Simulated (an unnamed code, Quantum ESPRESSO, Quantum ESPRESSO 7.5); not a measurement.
**2H-WSeTe, 1 layer: biaxial strain by an ASE script**

Aim: band edges, gap and stiffness of 2H-WSeTe, 1 layer under biaxial strain.

Program: Quantum ESPRESSO 7.5. Level of theory: plane-wave DFT, PBE, GBRV ultrasoft pseudopotentials (geometry by the unnamed code with PAW datasets; geometry under PBE). Results are calculated unless marked as measured.

Most raw output is cut from this account.

## (1) The starting structure

The cell holds 3 atoms: 1 Te, 1 W and 1 Se. Its edges and angles: a = 3.435 Å, b = 3.435 Å, c = 18.858 Å, α = 90.0°, β = 90.0°, γ = 120.0°. It derives from WSeTe. Vacuum lies along c.

As a file:

```cif
data_structure
_symmetry_space_group_name_H-M 'P 1'
_symmetry_Int_Tables_number 1
_cell_length_a 3.4350
_cell_length_b 3.4350
_cell_length_c 18.8575
_cell_angle_alpha 90.000
_cell_angle_beta 90.000
_cell_angle_gamma 120.000
_cell_volume 192.69
loop_
_atom_site_label
_atom_site_type_symbol
_atom_site_fract_x
_atom_site_fract_y
_atom_site_fract_z
_atom_site_occupancy
Te1 Te 0.33333 0.66667 0.39772 1
W2 W 0.00000 0.00000 0.50685 1
Se3 Se 0.33333 0.66667 0.60228 1
```

This sheet is a model structure: its symmetry is held, and its stability is not tested here.

## (2) Relaxation with the unnamed code

A relaxation in the unnamed code fixes the structure of this slab for the runs on it.

The input, input.yaml:

```yaml
crystal:
  lattice:
    - [3.435, 0.0, 0.0]
    - [-1.7175, 2.974797262, 0.0]
    - [0.0, 0.0, 18.8575467561]
  atoms:
    - { symbol: Te, position: [0.3333333333, 0.6666666667, 0.397718754] }
    - { symbol: W, position: [0.0, 0.0, 0.5068492371] }
    - { symbol: Se, position: [0.3333333333, 0.6666666667, 0.602281246] }
kpoints:
  mp_grid: { grid: [12, 12, 1] }
hamiltonian:
  xc: pbe
scf:
  occupations: { method: fermi_dirac, width: 0.05 }
  convergence: { dr2_threshold: 1.0e-08 }
efield:
  axis: 3
  dipole_correction: true
  ramp_position: 0.97
  ramp_width: 0.04
relax:
  f_tol: 0.01
  cell: { fix: [c, alpha, beta] }
output:
  write_potential: true
  write_density: true
  volumetric_format: npy
```

Started as:

```console
dft run input.yaml --threads 2 --pin off --max-ram 4096MiB --backend cpu --events-out ev --progress --plain --runs-dir out
```

Run time: 20 s. Hardware: 2 threads of Arm Neoverse V2, shared host; peak memory 0.54 GiB.

Relaxation path:

```
step  energy less that of the first step (eV)  largest force component (eV/Å)  pressure (GPa)  volume (Å³)
   1                                   0.0000                          2.2400           -3.82       192.69
   2                                  -0.4055                          0.5282            0.96       190.58
   3                                  -0.4185                          0.1122           -0.27       193.82
   4                                  -0.4196                          0.0103           -0.01       192.88
   5                                  -0.4196                          0.0006            0.00       192.92
  6*                                  -0.4196                          0.0006            0.00       192.92
```

Relaxation steps marked * repeat the geometry before them on a plane-wave basis chosen anew for their cell, so energy and pressure can jump there.

Forces are held to the 6 operations that the run works with; a distortion that breaks them can't arise in this run.

```
cell as run  before  after  change
      a (Å)   3.435  3.437  +0.1 %
      b (Å)   3.435  3.437  +0.1 %
```

The atoms that moved most (Å, along periodic axes as changes of fractional coordinates times the final cell, across vacuum about the mean position):

```
atom     dx     dy      dz  length
 Te1  0.000  0.000   0.182   0.182
 Se3  0.000  0.000  -0.179   0.179
```

Final coordinates:

```xyz
3
Lattice="3.4370 0.0000 0.0000 -1.7185 2.9765 0.0000 0.0000 0.0000 18.8575" Properties=species:S:1:pos:R:3
Te    0.0000    1.9844    7.6821
W     0.0000    0.0000    9.5548
Se    0.0000    1.9844   11.1786
```

Read from the output:

- free energy: -22834.7064 eV
- Fermi energy: 1.961 eV
- gap by band count: 1.352 eV
- symmetry operations: 6
- dipole along the normal: -0.03898 e·Å
- vacuum level at the upper face over a Fermi level inside the gap: 4.598 eV
- vacuum level at the lower face over a Fermi level inside the gap: 3.909 eV

## (3) Running the series

Under ESM bc1 levels count from the vacuum, or from the mean of the two vacuum levels where the sheet has a dipole, so band edges at unlike strains can be compared.

Level of this step: plane-wave DFT, PBE, GBRV ultrasoft pseudopotentials (Quantum ESPRESSO 7.5).

The input, run.py:

```python
import json
import numpy as np
from ase import Atoms
from ase.calculators.espresso import Espresso, EspressoProfile

profile = EspressoProfile(command='mpirun -n 2 pw.x -nk 2', pseudo_dir='../pseudo')
pseudopotentials = {'Se': 'se_pbe_v1.uspp.F.UPF', 'Te': 'te_pbe_v1.uspp.F.UPF', 'W': 'w_pbe_v1.2.uspp.F.UPF'}
system = {'ecutwfc': 40, 'ecutrho': 200, 'occupations': 'smearing', 'smearing': 'fd', 'degauss': 0.002}


def calculator(name, kpts, **extra):
    data = dict(control=dict(tprnfor=True, verbosity='high', disk_io='none'),
                system=system | extra,
                electrons=dict(conv_thr=1e-09, mixing_beta=0.4, mixing_mode='plain',
                               electron_maxstep=100))
    return Espresso(profile=profile, directory=name, pseudopotentials=pseudopotentials, kpts=kpts, input_data=data)


def centre(atoms):
    z = atoms.positions[:, 2]
    atoms.positions[:, 2] -= (z.max() + z.min()) / 2  # ESM wants the slab about z = 0
    return atoms

sheet = Atoms(
    ['Te', 'W', 'Se'],
    scaled_positions=[
        [0.3333333333, 0.6666666667, 0.4073733447],
        [0.0000000000, 0.0000000000, 0.5066837491],
        [0.3333333333, 0.6666666667, 0.5927921433]],
    cell=[
        [3.437015159627, 0.000000000000, 0.000000000000],
        [-1.718507579814, 2.976542441429, 0.000000000000],
        [0.000000000000, 0.000000000000, 18.857546756100]],
    pbc=True)

rows = []
for strain in [-0.03, -0.015, 0.0, 0.015, 0.03]:
    atoms = sheet.copy()
    atoms.set_cell(sheet.cell.array * [[1 + strain], [1 + strain], [1]], scale_atoms=True)
    atoms = centre(atoms)
    atoms.calc = calculator(f's{strain:+.3f}', (12, 12, 1), assume_isolated='esm', esm_bc='bc1', nbnd=17)
    energy = atoms.get_potential_energy()
    levels = np.array([atoms.calc.get_eigenvalues(kpt=i) for i in range(len(atoms.calc.get_ibz_k_points()))])
    top, bottom = levels[:, 12].max(), levels[:, 13].min()
    direct = (levels[:, 13] - levels[:, 12]).min()
    rows.append([strain, energy, top, bottom, direct])
    print(f'strain {strain:+.3f}: E = {energy:.5f} eV, valence top {top:.3f}, conduction bottom {bottom:.3f}, '
          f'gap {bottom - top:.3f}, least direct gap {direct:.3f} eV')

x, energy, top, bottom, direct = np.array(rows).T
area = np.linalg.norm(np.cross(*sheet.cell[:2]))
stiffness = np.polyfit(x, energy, 2)[0] / area * 16.0218  # C11 + C12, heights clamped
print(f'valence and conduction edges move by {np.polyfit(x, top, 1)[0]:.2f} and {np.polyfit(x, bottom, 1)[0]:.2f} eV per unit biaxial strain')
print(f'C11 + C12 with clamped heights: {stiffness:.1f} N/m')
json.dump(dict(rows=rows, stiffness=stiffness), open('result.json', 'w'))
```

Started as:

```console
OMP_NUM_THREADS=1 python run.py
```

Hardware: 2 MPI ranks.

This step gave:

| Quantity | Value |
| --- | --- |
| biaxial stiffness | 169.2 N/m |

Band edge from the vacuum level against biaxial strain:

```
biaxial strain (%)  valence top (eV)  conduction bottom (eV)
             -3.00             -4.88                   -3.38
             -1.50             -4.89                   -3.41
              0.00             -4.91                   -3.56
              1.50             -4.94                   -3.72
              3.00             -4.96                   -3.86
```

Gap against biaxial strain:

```
biaxial strain (%)  on the mesh (eV)  least direct (eV)
             -3.00              1.50               1.67
             -1.50              1.49               1.50
              0.00              1.35               1.35
              1.50              1.22               1.22
              3.00              1.10               1.10
```

Table of energy over the lowest by biaxial strain:

```
biaxial strain (%)  energy over the lowest (meV)
             -3.00                           121
             -1.50                          33.4
              0.00                             0
              1.50                          15.2
              3.00                          73.2
```

## (4) Running the series: vdW-DF-cx, GBRV ultrasoft

Level of this step: plane-wave DFT, vdW-DF-cx, GBRV ultrasoft pseudopotentials made under PBE (Quantum ESPRESSO 7.5). input_dft overrides the functional of the files.

run.py is the input of step 3 with these lines changed:

```diff
@@ -7,3 +7,3 @@
 pseudopotentials = {'Se': 'se_pbe_v1.uspp.F.UPF', 'Te': 'te_pbe_v1.uspp.F.UPF', 'W': 'w_pbe_v1.2.uspp.F.UPF'}
-system = {'ecutwfc': 40, 'ecutrho': 200, 'occupations': 'smearing', 'smearing': 'fd', 'degauss': 0.002}
+system = {'ecutwfc': 40, 'ecutrho': 200, 'input_dft': 'vdw-df-cx', 'occupations': 'smearing', 'smearing': 'fd', 'degauss': 0.002}
```

Started as:

```console
OMP_NUM_THREADS=1 python run.py
```

Read from the output:

- biaxial stiffness: 163.9 N/m

Band edge from the vacuum level against biaxial strain:

```
biaxial strain (%)  valence top (eV)  conduction bottom (eV)
             -3.00             -5.05                   -3.54
             -1.50             -5.06                   -3.57
              0.00             -5.08                   -3.73
              1.50             -5.10                   -3.88
              3.00             -5.13                   -4.03
```

The gap by biaxial strain:

```
biaxial strain (%)  on the mesh (eV)  least direct (eV)
             -3.00              1.50               1.66
             -1.50              1.49               1.50
              0.00              1.35               1.35
              1.50              1.21               1.21
              3.00              1.10               1.10
```

The energy over the lowest by biaxial strain:

```
biaxial strain (%)  energy over the lowest (meV)
             -3.00                          43.7
             -1.50                             0
              0.00                          9.31
              1.50                          65.9
              3.00                           163
```

## (5) A check by hand

Under equal strain ε in the plane, E = A (C11 + C12) ε². From the points at ±1.5 %: d²E/dε² = (33.43 + 15.18 − 2 × 0.00) meV / 0.015² = 216 eV, and 216/(2 × 10.230 Å²) × 16.02 = 169 N/m.

## (6) Results

- C11 + C12, heights clamped, PBE, GBRV ultrasoft: 169 N/m
- gap on the mesh at zero strain, PBE, GBRV ultrasoft: 1.35 eV
- valence top below the mean of the two vacuum levels at zero strain, PBE, GBRV ultrasoft: 4.91 eV
- shift of the valence top per unit biaxial strain, PBE, GBRV ultrasoft: -1.4 eV
- C11 + C12, heights clamped, vdW-DF-cx, GBRV ultrasoft (made under PBE): 164 N/m
- gap on the mesh at zero strain, vdW-DF-cx, GBRV ultrasoft (made under PBE): 1.35 eV
- valence top below the mean of the two vacuum levels at zero strain, vdW-DF-cx, GBRV ultrasoft (made under PBE): 5.08 eV
- shift of the valence top per unit biaxial strain, vdW-DF-cx, GBRV ultrasoft (made under PBE): -1.3 eV

What this shows: The sheet's biaxial stiffness comes to 169 N/m and its gap at zero strain to 1.35 eV (PBE, GBRV ultrasoft). From −3 % to +3 % the gap on the mesh goes from 1.50 to 1.10 eV; it is direct at some strains and indirect at others. The conduction bottom bends along the series, so the script's straight-line slope describes it poorly. Heights are clamped under strain, which makes a sheet with several atomic planes too stiff. Zero strain is the PBE cell; under vdW-DF-cx the energy is lowest near -1.0 %, so its stiffness is taken away from its own minimum. Semilocal gaps are too small. The sheet carries a dipole, so the two faces have unlike vacuum levels and the zero lies between them. Spin-orbit coupling is left out; depending on the atoms that carry the levels of interest, it can split and shift them by tenths of an eV to an eV or more.

[Logs are printed without paths, hosts, clocks, repeated set-up lines and the standing remarks that a program may print on its own settings, such as how far it seeks lower states.]

[Hosts, paths, dates, database ids (printed as entryN), source tags and the programs' standing remarks are cut or masked in the printed files.]

[Maps of the electrostatic potential energy from the unnamed code leave out the sawtooth potential of an applied field or a dipole correction, so their vacuum need not be flat; planar profiles and work functions include it.]
